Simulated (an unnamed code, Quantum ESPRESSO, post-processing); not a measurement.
# Thickness dependence of 1T-CaF2, part 5 of 7

What does each added layer of 1T-CaF2 bring in screening, and what does it do to the gap?

Quantum ESPRESSO 7.5; plane-wave DFT, LDA, GBRV ultrasoft pseudopotentials; geometry by the unnamed code with PAW datasets.

So far. Step 6 (Electrostatic potential, 1 layer): The slope in the vacuum is 0.100 eV/Å for an applied 0.10 V/Å, as it should be. Step 13 (Electrostatic potential, 2 layers): The slope in the vacuum is 0.100 eV/Å for an applied 0.10 V/Å, as it should be.

## 14. Band structure, 2 layers: no field

The input, n2.f0.bands.in:

```
&control
  prefix = 'n2.f0.bands'
  outdir = './out'
  pseudo_dir = './pseudo'
  calculation = 'bands'
  tefield = .true.
  dipfield = .true.
/
&system
  ibrav = 0
  nat = 6
  ntyp = 2
  ecutwfc = 40
  ecutrho = 200
  occupations = 'smearing'
  smearing = 'fd'
  degauss = 0.004
  edir = 3
  emaxpos = 0.97
  eopreg = 0.04
  eamp = 0.0
  nbnd = 28
/
&electrons
  conv_thr = 1e-07
  mixing_beta = 0.4
  electron_maxstep = 120
  mixing_mode = 'local-TF'
/
ATOMIC_SPECIES
  F   18.9984  f_lda_v1.4.uspp.F.UPF
  Ca  40.0780  ca_lda_v1.uspp.F.UPF
CELL_PARAMETERS angstrom
  3.58779672837515 -0.00000000000000 -0.00000000000000
  -1.79389836418757 3.10712311038757 -0.00000000000000
  -0.00000000000000 -0.00000000000000 23.97589045900000
ATOMIC_POSITIONS crystal
  F   0.666666666667 0.333333333333 0.368852350869
  Ca  -0.000000000000 -0.000000000000 0.409121442850
  F   0.333333333333 0.666666666667 0.449297052074
  F   0.666666666667 0.333333333333 0.550702977985
  Ca  0.000000000000 0.000000000000 0.590878532500
  F   0.333333333333 0.666666666667 0.631147643720
K_POINTS crystal_b
4
  0.0000000000 0.0000000000 0.0000000000 12
  0.5000000000 0.0000000000 0.0000000000 12
  0.3333333333 0.3333333333 0.0000000000 12
  0.0000000000 0.0000000000 0.0000000000 1
```

Command:

```
$ cp -r out/n2.f0.save out/n2.f0.bands.save
$ cp out/n2.f0.xml out/n2.f0.bands.xml
$ OMP_NUM_THREADS=1 mpirun -n 4 pw.x -nk 4 -in n2.f0.bands.in > n2.f0.bands.out
```

The program printed:

```text
[banner, memory and clock lines left out]
Program PWSCF v.7.5 starts

          URL

     Presently no symmetry can be used with electric field

     Atomic positions and unit cell read from directory:
     ./out/n2.f0.bands.save/

     G-vector sticks info

     bravais-lattice index     =            0
     lattice parameter (alat)  =       6.7800  a.u.
     unit-cell volume          =    1803.6723 (a.u.)^3
     number of atoms/cell      =            6
     number of atomic types    =            2
     number of electrons       =        48.00
     number of Kohn-Sham states=           28
     kinetic-energy cutoff     =      40.0000  Ry
     charge density cutoff     =     200.0000  Ry
     Exchange-correlation= SLA  PZ   NOGX NOGC
                           (   1   1   0   0   0   0   0)

     celldm(1)=   6.779953  celldm(2)=   0.000000  celldm(3)=   0.000000
     celldm(4)=   0.000000  celldm(5)=   0.000000  celldm(6)=   0.000000

     crystal axes: (cart. coord. in units of alat)
               a(1) = (   1.000000  -0.000000  -0.000000 )
               a(2) = (  -0.500000   0.866025  -0.000000 )
               a(3) = (  -0.000000  -0.000000   6.682622 )

     reciprocal axes: (cart. coord. in units 2 pi/alat)
               b(1) = (  1.000000  0.577350  0.000000 )
               b(2) = (  0.000000  1.154701  0.000000 )
               b(3) = (  0.000000  0.000000  0.149642 )

     PseudoPot. # 1 for F  read from file:
     ./pseudo/f_lda_v1.4.uspp.F.UPF
     Pseudo is Ultrasoft, Zval =  7.0
     Generated by new atomic code, or converted to UPF format
     Using radial grid of  799 points,  4 beta functions with:
                l(1) =   0
                l(2) =   0
                l(3) =   1
                l(4) =   1
     Q(r) pseudized with  8 coefficients,  rinner =    0.950   0.950   0.950

     PseudoPot. # 2 for Ca read from file:
     ./pseudo/ca_lda_v1.uspp.F.UPF
     Pseudo is Ultrasoft + core correction, Zval = 10.0
     Generated by new atomic code, or converted to UPF format
     Using radial grid of  845 points,  6 beta functions with:
                l(1) =   0
                l(2) =   0
                l(3) =   1
                l(4) =   1
                l(5) =   2
                l(6) =   2
     Q(r) pseudized with  8 coefficients,  rinner =    1.500   1.500   1.500
                                                       1.500   1.500

     atomic species   valence    mass     pseudopotential
     F                 7.00    18.99840     F ( 1.00)
     Ca               10.00    40.07800     Ca( 1.00)

     No symmetry found

   Cartesian axes

     site n.     atom                  positions (alat units)
         1        F      tau(   1) = (   0.5000000   0.2886751   2.4649009  )
         2        Ca     tau(   2) = (   0.0000000   0.0000000   2.7340041  )
         3        F      tau(   3) = (  -0.0000000   0.5773503   3.0024825  )
         4        F      tau(   4) = (   0.5000000   0.2886751   3.6801400  )
         5        Ca     tau(   5) = (   0.0000000   0.0000000   3.9486181  )
         6        F      tau(   6) = (  -0.0000000   0.5773503   4.2177213  )

     number of k points=    37  Fermi-Dirac smearing, width (Ry)=  0.0040
                       cart. coord. in units 2pi/alat
        k(    1) = (   0.0000000   0.0000000   0.0000000), wk =   0.0540541
        k(    2) = (   0.0416667   0.0240563   0.0000000), wk =   0.0540541
        k(    3) = (   0.0833333   0.0481125   0.0000000), wk =   0.0540541
        k(    4) = (   0.1250000   0.0721688   0.0000000), wk =   0.0540541
        k(    5) = (   0.1666667   0.0962250   0.0000000), wk =   0.0540541
        k(    6) = (   0.2083333   0.1202813   0.0000000), wk =   0.0540541
        k(    7) = (   0.2500000   0.1443376   0.0000000), wk =   0.0540541
        k(    8) = (   0.2916667   0.1683938   0.0000000), wk =   0.0540541
        k(    9) = (   0.3333333   0.1924501   0.0000000), wk =   0.0540541
        k(   10) = (   0.3750000   0.2165064   0.0000000), wk =   0.0540541
        k(   11) = (   0.4166667   0.2405626   0.0000000), wk =   0.0540541
        k(   12) = (   0.4583333   0.2646189   0.0000000), wk =   0.0540541
        k(   13) = (   0.5000000   0.2886751   0.0000000), wk =   0.0540541
        k(   14) = (   0.4861111   0.3127314   0.0000000), wk =   0.0540541
        k(   15) = (   0.4722222   0.3367877   0.0000000), wk =   0.0540541
        k(   16) = (   0.4583333   0.3608439   0.0000000), wk =   0.0540541
        k(   17) = (   0.4444444   0.3849002   0.0000000), wk =   0.0540541
        k(   18) = (   0.4305556   0.4089564   0.0000000), wk =   0.0540541
        k(   19) = (   0.4166667   0.4330127   0.0000000), wk =   0.0540541
        k(   20) = (   0.4027778   0.4570690   0.0000000), wk =   0.0540541
        k(   21) = (   0.3888889   0.4811252   0.0000000), wk =   0.0540541
        k(   22) = (   0.3750000   0.5051815   0.0000000), wk =   0.0540541
        k(   23) = (   0.3611111   0.5292377   0.0000000), wk =   0.0540541
        k(   24) = (   0.3472222   0.5532940   0.0000000), wk =   0.0540541
        k(   25) = (   0.3333333   0.5773503   0.0000000), wk =   0.0540541
        k(   26) = (   0.3055556   0.5292377   0.0000000), wk =   0.0540541
        k(   27) = (   0.2777778   0.4811252   0.0000000), wk =   0.0540541
        k(   28) = (   0.2500000   0.4330127   0.0000000), wk =   0.0540541
        k(   29) = (   0.2222222   0.3849002   0.0000000), wk =   0.0540541
        k(   30) = (   0.1944444   0.3367877   0.0000000), wk =   0.0540541
        k(   31) = (   0.1666667   0.2886751   0.0000000), wk =   0.0540541
        k(   32) = (   0.1388889   0.2405626   0.0000000), wk =   0.0540541
        k(   33) = (   0.1111111   0.1924501   0.0000000), wk =   0.0540541
        k(   34) = (   0.0833333   0.1443376   0.0000000), wk =   0.0540541
        k(   35) = (   0.0555556   0.0962250   0.0000000), wk =   0.0540541
        k(   36) = (   0.0277778   0.0481125   0.0000000), wk =   0.0540541
        k(   37) = (   0.0000000   0.0000000   0.0000000), wk =   0.0540541

     Dense  grid:    86171 G-vectors     FFT dimensions: (  32,  32, 216)

     Smooth grid:    61749 G-vectors     FFT dimensions: (  27,  27, 192)

     The potential is recalculated from file :
     ./out/n2.f0.bands.save/charge-density

     negative rho (up, down):  3.146E-04 0.000E+00

     Adding external electric field

     Computed dipole along edir(3) :
        Dipole               -0.0000 Ry au,         -0.0000 Debye
        Dipole field         -0.0000 Ry au,

        Potential amp.        0.0000 Ry
        Total length         43.4956 bohr

     Starting wfcs are   36 randomized atomic wfcs

[...]
-22.2021 -22.2009 -21.3646 -21.3643  -7.3259  -7.2022  -6.6098  -6.4335
    -6.3740  -6.3137  -6.2222  -6.1371  -5.8975  -5.8923  -5.7224  -5.5930
     2.7796   2.9613   3.0607   3.7570

          k = 0.4861 0.3127 0.0000 (  7736 PWs)   bands (ev):

   -40.9197 -40.9192 -25.1119 -25.0940 -24.2923 -24.2772 -22.2883 -22.2767
   -22.1961 -22.1950 -21.3679 -21.3676  -7.3208  -7.1984  -6.6184  -6.4231
    -6.3927  -6.2948  -6.2272  -6.1461  -5.8935  -5.8913  -5.7219  -5.5948
     2.7835   2.9677   3.0621   3.7574

          k = 0.4722 0.3368 0.0000 (  7744 PWs)   bands (ev):

   -40.9194 -40.9189 -25.1039 -25.0862 -24.3099 -24.2956 -22.2875 -22.2759
   -22.1784 -22.1779 -21.3778 -21.3772  -7.3058  -7.1872  -6.6394  -6.4253
    -6.3981  -6.2629  -6.2407  -6.1700  -5.8888  -5.8833  -5.7206  -5.6003
     2.7948   2.9867   3.0667   3.7587

          k = 0.4583 0.3608 0.0000 (  7740 PWs)   bands (ev):

   -40.9189 -40.9184 -25.0906 -25.0733 -24.3381 -24.3251 -22.2862 -22.2746
   -22.1505 -22.1501 -21.3941 -21.3931  -7.2811  -7.1689  -6.6652  -6.4586
    -6.3709  -6.2563  -6.2442  -6.1917  -5.8855  -5.8698  -5.7192  -5.6095
     2.8117   3.0176   3.0759   3.7606

          k = 0.4444 0.3849 0.0000 (  7714 PWs)   bands (ev):

   -40.9183 -40.9178 -25.0722 -25.0554 -24.3753 -24.3639 -22.2844 -22.2728
   -22.1143 -22.1129 -21.4164 -21.4149  -7.2474  -7.1442  -6.6916  -6.4900
    -6.3623  -6.2768  -6.2556  -6.1720  -5.8825  -5.8554  -5.7182  -5.6223
     2.8315   3.0597   3.0916   3.7629

          k = 0.4306 0.4090 0.0000 (  7748 PWs)   bands (ev):

   -40.9175 -40.9170 -25.0490 -25.0329 -24.4196 -24.4102 -22.2823 -22.2708
   -22.0712 -22.0687 -21.4442 -21.4420  -7.2056  -7.1143  -6.7164  -6.5185
    -6.3850  -6.3316  -6.2266  -6.1384  -5.8806  -5.8417  -5.7185  -5.6388
     2.8508   3.1118   3.1166   3.7652

          k = 0.4167 0.4330 0.0000 (  7718 PWs)   bands (ev):

   -40.9167 -40.9162 -25.0213 -25.0059 -24.4691 -24.4618 -22.2799 -22.2684
   -22.0231 -22.0195 -21.4769 -21.4740  -7.1565  -7.0803  -6.7387  -6.5435
    -6.4234  -6.3935  -6.1837  -6.1038  -5.8804  -5.8296  -5.7205  -5.6587
     2.8666   3.1527   3.1726   3.7673

          k = 0.4028 0.4571 0.0000 (  7703 PWs)   bands (ev):

   -40.9159 -40.9153 -24.9893 -24.9749 -24.5218 -24.5168 -22.2775 -22.2660
   -21.9719 -21.9673 -21.5136 -21.5100  -7.1014  -7.0441  -6.7580  -6.5647
    -6.4668  -6.4590  -6.1366  -6.0698  -5.8821  -5.8197  -5.7247  -5.6817
     2.8778   3.2000   3.2407   3.7689

          k = 0.3889 0.4811 0.0000 (  7699 PWs)   bands (ev):

   -40.9150 -40.9145 -24.9536 -24.9404 -24.5759 -24.5732 -22.2751 -22.2636
   -21.9194 -21.9139 -21.5537 -21.5493  -7.0418  -7.0079  -6.7743  -6.5829
    -6.5252  -6.5101  -6.0891  -6.0369  -5.8863  -5.8127  -5.7311  -5.7068
     2.8847   3.2570   3.3145   3.7699

          k = 0.3750 0.5052 0.0000 (  7709 PWs)   bands (ev):

   -40.9143 -40.9138 -24.9148 -24.9029 -24.6297 -24.6293 -22.2729 -22.2615
   -21.8672 -21.8611 -21.5960 -21.5909  -6.9793  -6.9744  -6.7877  -6.6075
    -6.5807  -6.5490  -6.0436  -6.0053  -5.8928  -5.8091  -5.7395  -5.7326
     2.8885   3.3213   3.3925   3.7679

          k = 0.3611 0.5292 0.0000 (  7723 PWs)   bands (ev):

   -40.9137 -40.9132 -24.8734 -24.8631 -24.6835 -24.6817 -22.2711 -22.2597
   -21.8166 -21.8101 -21.6394 -21.6337  -6.9473  -6.9159  -6.7982  -6.6644
    -6.5977  -6.5798  -6.0036  -5.9757  -5.9021  -5.8088  -5.7558  -5.7493
     2.8904   3.3903   3.4730   3.6913

          k = 0.3472 0.5533 0.0000 (  7745 PWs)   bands (ev):

   -40.9133 -40.9128 -24.8306 -24.8223 -24.7341 -24.7301 -22.2700 -22.2585
   -21.7690 -21.7624 -21.6829 -21.6767  -6.9300  -6.8543  -6.8062  -6.7241
    -6.6035  -6.5989  -5.9747  -5.9492  -5.9141  -5.8112  -5.7708  -5.7597
     2.8912   3.4617   3.5540   3.6090

          k = 0.3333 0.5774 0.0000 (  7743 PWs)   bands (ev):

   -40.9131 -40.9126 -24.7946 -24.7946 -24.7665 -24.7665 -22.2695 -22.2581
   -21.7255 -21.7255 -21.7186 -21.7185  -6.9244  -6.8114  -6.8114  -6.7639
    -6.6050  -6.6050  -5.9640  -5.9288  -5.9288  -5.8132  -5.7701  -5.7701
     2.8914   3.5332   3.5332   3.6350

          k = 0.3056 0.5292 0.0000 (  7723 PWs)   bands (ev):

   -40.9138 -40.9133 -24.8645 -24.8536 -24.6926 -24.6911 -22.2712 -22.2598
   -21.8020 -21.7954 -21.6532 -21.6477  -6.9376  -6.8883  -6.8164  -6.6778
    -6.5995  -6.5902  -5.9965  -5.9616  -5.9248  -5.7960  -5.7876  -5.7234
     2.8901   3.4054   3.4887   3.6698

          k = 0.2778 0.4811 0.0000 (  7707 PWs)   bands (ev):

   -40.9160 -40.9155 -24.9187 -24.9033 -24.6135 -24.6090 -22.2749 -22.2640
   -21.8621 -21.8559 -21.6056 -21.6019  -6.9558  -6.9515  -6.8230  -6.6094
    -6.5827  -6.5696  -6.0491  -6.0011  -5.9584  -5.8081  -5.7439  -5.6595
     2.8821   3.3034   3.3651   3.7472

          k = 0.2500 0.4330 0.0000 (  7689 PWs)   bands (ev):

   -40.9198 -40.9193 -24.9451 -24.9254 -24.5500 -24.5384 -22.2763 -22.2666
   -21.9019 -21.8964 -21.5857 -21.5842  -6.9894  -6.9435  -6.8398  -6.6000
    -6.5660  -6.5531  -6.0872  -6.0464  -5.9922  -5.8246  -5.6867  -5.6052
     2.8553   3.2250   3.2637   3.7166

          k = 0.2222 0.3849 0.0000 (  7687 PWs)   bands (ev):

   -40.9253 -40.9248 -24.9429 -24.9187 -24.5066 -24.4873 -22.2688 -22.2613
   -21.9225 -21.9176 -21.5952 -21.5943  -6.9885  -6.9080  -6.8705  -6.6183
    -6.5851  -6.5534  -6.1100  -6.0832  -6.0048  -5.8422  -5.6299  -5.5703
     2.7887   3.1684   3.1864   3.6482

          k = 0.1944 0.3368 0.0000 (  7695 PWs)   bands (ev):

   -40.9321 -40.9316 -24.9132 -24.8843 -24.4858 -24.4588 -22.2483 -22.2433
   -21.9267 -21.9222 -21.6335 -21.6304  -6.9575  -6.9116  -6.8516  -6.6572
    -6.6231  -6.5842  -6.1514  -6.0705  -5.9891  -5.8639  -5.5788  -5.5600
     2.6585   3.1250   3.1344   3.5272

          k = 0.1667 0.2887 0.0000 (  7699 PWs)   bands (ev):

   -40.9399 -40.9393 -24.8594 -24.8254 -24.4858 -24.4519 -22.2166 -22.2141
   -21.9165 -21.9121 -21.6953 -21.6907  -6.9537  -6.9090  -6.7963  -6.7047
    -6.6700  -6.6347  -6.1801  -6.0308  -5.9503  -5.8887  -5.5766  -5.5382
     2.4543   3.0515   3.1044   3.3965

          k = 0.1389 0.2406 0.0000 (  7695 PWs)   bands (ev):

   -40.9481 -40.9475 -24.7874 -24.7476 -24.5011 -24.4620 -22.1810 -22.1803
   -21.8924 -21.8881 -21.7751 -21.7697  -6.9878  -6.8718  -6.7833  -6.7357
    -6.7076  -6.6925  -6.1652  -5.9789  -5.9111  -5.8973  -5.6179  -5.5116
     2.1904   2.8724   3.0887   3.3660

          k = 0.1111 0.1925 0.0000 (  7709 PWs)   bands (ev):

   -40.9560 -40.9553 -24.7062 -24.6587 -24.5234 -24.4822 -22.1501 -22.1498
   -21.8650 -21.8599 -21.8560 -21.8519  -7.0076  -6.8802  -6.8218  -6.7638
    -6.7386  -6.7094  -6.0958  -5.9247  -5.9145  -5.8445  -5.6767  -5.5007
     1.9011   2.6342   3.0740   3.4279

          k = 0.0833 0.1443 0.0000 (  7663 PWs)   bands (ev):

   -40.9629 -40.9623 -24.6326 -24.5699 -24.5391 -24.5048 -22.1281 -22.1274
   -21.9546 -21.9505 -21.8137 -21.8098  -7.0109  -6.9081  -6.8700  -6.8170
    -6.7846  -6.6854  -6.0017  -5.8933  -5.8749  -5.7958  -5.7366  -5.5047
     1.6261   2.4075   3.0443   3.5336

          k = 0.0556 0.0962 0.0000 (  7659 PWs)   bands (ev):

   -40.9684 -40.9677 -24.6057 -24.5310 -24.5151 -24.4863 -22.1143 -22.1134
   -22.0322 -22.0296 -21.7745 -21.7707  -6.9994  -6.9309  -6.9107  -6.8613
    -6.8357  -6.6747  -5.9436  -5.8503  -5.8277  -5.7664  -5.7581  -5.5204
     1.4006   2.2261   3.0000   3.5641

          k = 0.0278 0.0481 0.0000 (  7671 PWs)   bands (ev):

   -40.9719 -40.9712 -24.6118 -24.5437 -24.4735 -24.4338 -22.1069 -22.1060
   -22.0855 -22.0842 -21.7471 -21.7433  -6.9788  -6.9435  -6.9377  -6.8907
    -6.8795  -6.6753  -5.9487  -5.8043  -5.7921  -5.7466  -5.7354  -5.5401
     1.2527   2.1096   2.9614   3.5542

          k = 0.0000 0.0000 0.0000 (  7651 PWs)   bands (ev):

   -40.9731 -40.9724 -24.6157 -24.5486 -24.4568 -24.4145 -22.1046 -22.1046
   -22.1037 -22.1037 -21.7374 -21.7336  -6.9646  -6.9471  -6.9471  -6.9011
    -6.9011  -6.6770  -5.9584  -5.7830  -5.7830  -5.7284  -5.7284  -5.5500
     1.2011   2.0694   2.9464   3.5428

     XML data file, pseudopotentials, collected wavefunctions

```

Read from the output:

* dipole along the normal: 0 e·Å
* valence top, on the run's zero: -5.501 eV
* conduction bottom, on the run's zero: 1.201 eV
* gap by band count: 6.702 eV

Band numbers count within the set of bands kept for display. Electronic bands along the path, in eV, zero at the highest filled level of the SCF mesh; v1 is the highest filled band, c1 the lowest empty one:

| point | v4 | v3 | v2 | v1 | c1 |
| --- | --- | --- | --- | --- | --- |
| Γ | -0.28 | -0.23 | -0.23 | -0.05 | 6.70 |
| halfway | -0.41 | -0.38 | -0.12 | -0.02 | 7.75 |
| M | -0.40 | -0.39 | -0.22 | -0.09 | 8.28 |
| halfway | -0.38 | -0.33 | -0.22 | -0.16 | 8.37 |
| K | -0.43 | -0.31 | -0.27 | -0.27 | 8.39 |
| halfway | -0.45 | -0.39 | -0.07 | -0.04 | 7.96 |
| Γ | -0.28 | -0.23 | -0.23 | -0.05 | 6.70 |

Along this path the valence top lies between K and Γ and the conduction bottom at Γ.

## 15. Polarisability from the dipole between 0 and 0.1 V/A, 2 layers

This step gave:

```
polarisability a cell      : 3.714 Å³
sheet polarisability 4πα/A : 4.187 Å
```

Table of change of the potential energy, second field less first by z:

z (Å), change of the potential energy, second field less first (eV) and a bar from the least value:
```
        0     -0.495 #######
        1     -0.889 
        2     -0.789 ##
        3     -0.689 ###
        4     -0.589 #####
        5     -0.489 #######
        6     -0.389 ########
        7     -0.290 ##########
        8     -0.200 ############
        9     -0.143 #############
       10     -0.107 #############
       11     -0.065 ##############
       12      0.001 ###############
       13      0.066 ################
       14      0.108 #################
       15      0.144 #################
       16      0.202 ##################
       17      0.293 ####################
       18      0.392 ######################
       19      0.492 #######################
       20      0.592 #########################
       21      0.692 ###########################
       22      0.792 ############################
       23      0.892 ##############################
```

(Continued in part 6 of 7.)

[Logs are printed without paths, hosts, clocks, repeated set-up lines and the standing remarks that a program may print on its own settings, such as how far it seeks lower states.]

[Hosts, paths, dates, database ids (printed as entryN), source tags and the programs' standing remarks are cut or masked in the printed files.]

[Maps of the electrostatic potential energy from the unnamed code leave out the sawtooth potential of an applied field or a dipole correction, so their vacuum need not be flat; planar profiles and work functions include it.]
